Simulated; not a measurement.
# Thickness series of a TaC/MoSe2/TaC junction, part 2 of 2

How fast does the current through TaC/MoSe2/TaC fall with each added layer? Both electrodes are TaC rock salt(111); the barrier is MoSe2 3R layers (two layers in the relaxed core). In the first transport cell, after relaxation, the nearest pair of electrode and barrier is Ta–Se at 2.60 Å, along the normal, at the lower face and Ta–Se at 2.61 Å, along the normal, at the upper one. All share a net of side 3.168 Å, which strains the lower electrode by +0.0 % and the barrier by -4.0 %, against typed lattice constants near PBE's. The first steps treat the bulk electrodes alone.

PBE+D3(BJ) DFT, plane waves, PAW files (the session's first sound run).

So far, transmission at the Fermi level (a spin, zone mean): step 4 (T(E) of the junction) 0.0507; step 5 (conductance on a fine mesh, 36 atoms) 0.0459.

**6. Conductance, atomic planes in the barrier 9, gap between the electrodes 21.6 Å**

System of this step: TaC/MoSe2/TaC. The cell holds 39 atoms: 16 Ta, 14 C, 6 Se and 3 Mo. Cell: a = 3.168 Å, b = 3.168 Å, c = 70.891 Å, α = 90.0°, β = 90.0°, γ = 120.0°. Regions: left electrode, 15 atoms (8 Ta and 7 C); barrier, 9 atoms (6 Se and 3 Mo); right electrode, 15 atoms (8 Ta and 7 C). Vacuum lies along c.

Barrier layers are added or taken out in the middle, and the relaxed faces stay.

Input file input.yaml:

```yaml
crystal:
  lattice:
    - [3.168, 0.0, 0.0]
    - [-1.584, 2.7435684792, 0.0]
    - [0.0, 0.0, 70.8912501999]
  atoms:
    - { symbol: Ta, position: [0.33333333, 0.66666667, 0.0987427924] }
    - { symbol: C, position: [0.66666667, 0.33333333, 0.1167394154] }
    - { symbol: Ta, position: [0.0, 0.0, 0.1347360385] }
    - { symbol: C, position: [0.33333333, 0.66666667, 0.1527326615] }
    - { symbol: Ta, position: [0.66666667, 0.33333333, 0.1707292846] }
    - { symbol: C, position: [0.0, 0.0, 0.1887259076] }
    - { symbol: Ta, position: [0.33333333, 0.66666667, 0.2067225306] }
    - { symbol: C, position: [0.66666667, 0.33333333, 0.2247191537] }
[... 27 atom lines left out ...]
    - { symbol: C, position: [0.0, 0.0, 0.8472673385] }
    - { symbol: Ta, position: [0.33333333, 0.66666667, 0.8652639615] }
    - { symbol: C, position: [0.66666667, 0.33333333, 0.8832605846] }
    - { symbol: Ta, position: [0.0, 0.0, 0.9012572076] }
kpoints:
  mp_grid: { grid: [12, 12, 1] }
scf:
  occupations: { method: fermi_dirac, width: 0.1 }
  max_iter: 150
hamiltonian:
  xc: pbe
output:
  transmission:
    kmesh: [30, 30]
    e_range: [-0.26, 0.27]
    de: 0.0375
    leads: [[6, 8], [31, 33]]
```

Run with:

```
> dft run input.yaml --threads 4 --pin off --max-ram 10240MiB --backend cpu --events-out ev --progress --plain --runs-dir out
```

The job ended after 6.3 min (4 threads of Arm Neoverse V1, shared host; peak memory 4.2 GiB; 24 min of CPU time).

This step gave:

One spin. The transmission, zone mean by energy, zero at the Fermi level:

| energy (eV) | transmission, zone mean |
| --- | --- |
| -0.260 | 5.1e-4 |
| -0.223 | 7.0e-4 |
| -0.185 | 9.6e-4 |
| -0.147 | 0.00130 |
| -0.110 | 0.00176 |
| -0.072 | 0.00244 |
| -0.035 | 0.00549 |
| 0.003 | 0.00508 |
| 0.040 | 0.00764 |
| 0.077 | 0.0162 |
| 0.115 | 0.0166 |
| 0.152 | 0.0210 |
| 0.190 | 0.0417 |
| 0.228 | 0.0493 |
| 0.265 | 0.0452 |

One spin. The open channels, zone mean by energy, zero at the Fermi level:

| energy (eV) | lower lead | upper lead |
| --- | --- | --- |
| -0.260 | 1.18 | 1.19 |
| -0.223 | 1.21 | 1.22 |
| -0.185 | 1.25 | 1.25 |
| -0.147 | 1.25 | 1.25 |
| -0.110 | 1.25 | 1.24 |
| -0.072 | 1.23 | 1.23 |
| -0.035 | 1.25 | 1.25 |
| 0.003 | 1.27 | 1.28 |
| 0.040 | 1.29 | 1.29 |
| 0.077 | 1.31 | 1.31 |
| 0.115 | 1.35 | 1.35 |
| 0.152 | 1.35 | 1.35 |
| 0.190 | 1.38 | 1.38 |
| 0.228 | 1.37 | 1.35 |
| 0.265 | 1.37 | 1.37 |

Transmission over k1 and k2. At 0.0025 eV from the Fermi level; zeros and values more than six decades under the largest are shown at that floor.

log10 of the mean of each cell; the least values stand at a floor. Values, 12 rows by 16 columns:
```
-6.9 -6.9 -6.6 -3.0 -1.6 -1.6 -3.7 -6.9 -6.9 -6.9 -6.6 -5.0 -4.4 -4.7 -5.4 -6.8
-6.5 -6.5 -6.5 -3.8 -1.5 -1.3 -2.0 -5.1 -6.6 -6.5 -6.5 -4.9 -4.5 -5.1 -4.6 -5.1
-3.1 -1.9 -2.2 -3.4 -3.6 -2.4 -2.0 -3.0 -5.1 -3.1 -2.0 -2.1 -3.5 -4.7 -4.7 -4.4
-3.1 -1.3 -1.3 -2.5 -2.6 -2.7 -2.2 -3.1 -4.4 -2.4 -1.6 -1.2 -1.9 -5.0 -5.1 -5.1
-6.9 -3.4 -2.0 -2.6 -1.8 -4.2 -6.7 -6.9 -6.1 -2.2 -1.9 -2.1 -2.3 -5.1 -6.9 -6.7
-6.9 -6.9 -5.4 -3.9 -3.1 -4.5 -6.8 -6.9 -6.9 -6.9 -3.3 -3.4 -4.2 -5.8 -6.9 -6.9
-6.9 -6.9 -6.6 -4.7 -2.9 -2.4 -2.5 -6.8 -6.9 -6.9 -6.1 -2.6 -2.4 -3.0 -4.7 -6.9
-6.5 -6.8 -6.5 -3.0 -1.5 -1.8 -1.9 -2.8 -5.9 -6.4 -5.8 -2.2 -2.0 -2.0 -1.5 -3.0
-4.3 -4.7 -4.7 -3.7 -1.6 -1.2 -2.0 -3.6 -4.3 -2.1 -1.9 -3.0 -3.7 -2.0 -1.2 -1.8
-4.6 -4.6 -5.0 -4.8 -4.0 -3.1 -3.7 -5.2 -5.2 -2.6 -2.3 -2.4 -3.0 -4.9 -3.5 -3.1
-6.8 -5.2 -4.6 -4.8 -4.6 -5.7 -6.9 -6.9 -6.9 -4.4 -1.5 -1.1 -1.8 -5.3 -6.9 -6.9
-6.9 -6.9 -5.4 -4.5 -4.3 -5.6 -6.9 -6.9 -6.9 -6.9 -3.4 -2.1 -2.4 -5.3 -6.9 -6.9
```
Columns: k1 (b1) from -0.5 to 0.467; rows upwards: k2 (b2) from -0.5 to 0.467.

G = 5.8e12 S/m² (1/G = 0.171 Ω µm²), 0.15 times the step before of this kind. The largest error estimate is 257 %, from the leads' potential steps. In the worse lead the potential repeats within 82 meV, which the program flags as too much for a lead, so G carries that doubt.

**7. A repeat with changed settings**

This step: PBE DFT, plane waves, PAW files; ballistic transmission by layer matching between semi-infinite leads; changed: output.transmission.temperature = 200.0, output.transmission.leads = null.

System of this step: TaC/MoSe2/TaC. The cell holds 36 atoms: 16 Ta, 14 C, 4 Se and 2 Mo. Cell: a = 3.168 Å, b = 3.168 Å, c = 64.435 Å, α = 90.0°, β = 90.0°, γ = 120.0°. Regions: left electrode, 15 atoms (8 Ta and 7 C); barrier, 6 atoms (4 Se and 2 Mo); right electrode, 15 atoms (8 Ta and 7 C). Vacuum lies along c.

This run repeats an earlier one, its twin (the spectrum run, 6 atomic planes between the electrodes), with two settings changed (output.transmission.leads, output.transmission.temperature; files written aside). It is meant to test whether the program finds a usable lead, or takes the one named and how the leads' temperature enters. Where the input is shown as a difference, that is against the step before, not the twin.

Input file input.yaml:

```yaml
crystal:
  lattice:
    - [3.168, 0.0, 0.0]
    - [-1.584, 2.7435684792, 0.0]
    - [0.0, 0.0, 64.4352419118]
  atoms:
    - { symbol: Ta, position: [0.33333333, 0.66666667, 0.1086362027] }
    - { symbol: C, position: [0.66666667, 0.33333333, 0.1284359748] }
    - { symbol: Ta, position: [0.0, 0.0, 0.1482357469] }
    - { symbol: C, position: [0.33333333, 0.66666667, 0.1680355191] }
    - { symbol: Ta, position: [0.66666667, 0.33333333, 0.1878352912] }
    - { symbol: C, position: [0.0, 0.0, 0.2076350633] }
    - { symbol: Ta, position: [0.33333333, 0.66666667, 0.2274348355] }
    - { symbol: C, position: [0.66666667, 0.33333333, 0.2472346076] }
[... 24 atom lines left out ...]
    - { symbol: C, position: [0.33333333, 0.66666667, 0.8319644809] }
    - { symbol: Ta, position: [0.66666667, 0.33333333, 0.8517642531] }
    - { symbol: C, position: [0.0, 0.0, 0.8715640252] }
    - { symbol: Ta, position: [0.33333333, 0.66666667, 0.8913637973] }
kpoints:
  mp_grid: { grid: [12, 12, 1] }
scf:
  occupations: { method: fermi_dirac, width: 0.1 }
  max_iter: 150
hamiltonian:
  xc: pbe
output:
  transmission: { kmesh: [12, 12], e_range: [-2, 3], de: 0.1, temperature: 200.0 }
  dos: { projected: true, e_range: [-6, 5], de: 0.05 }
  write_potential: true
  write_density: true
  volumetric_format: npy
```

It took 5.3 min on 4 threads; peak memory 4.1 GiB; 21 min of CPU time.

This number moved little. The transmission at the Fermi level, both spins, is 0.101 against 0.101 in the twin: no change within 1 %.

**8. What came out**

| Quantity | Value |
| --- | --- |
| 1/G at 15.1 Å gap | 0.0258 Ω um² |
| 1/G at 21.6 Å gap | 0.171 Ω um² |

In words: Two thicknesses are at hand, so there is no fit; between them it falls as exp(−βd) with β = 0.29 Å⁻¹. A transmission of 0.051 across 15 Å is too high for tunnelling deep in a gap, so the spacer works as a low barrier at best. The program's largest error estimate on these conductances is 257 %, from the leads' potential steps, in the run that gave 5.8e12 S/m², so that value may be off by a large factor, and what is derived from it shares the doubt. In 2 of these 2 runs a lead's potential steps by more than 25 meV, which the program flags as too much. No spin-orbit coupling, phonons, disorder or image charges enter; the interfaces are ordered, one cell wide and lattice-matched by strain. Semilocal gaps are too small, which can bring a band edge of the barrier nearer to the Fermi level than it is.

[Logs are printed without paths, hosts, clocks, repeated set-up lines and the standing remarks that a program may print on its own settings, such as how far it seeks lower states.]

[Hosts, paths, dates, database ids (printed as entryN), source tags and the programs' standing remarks are cut or masked in the printed files.]
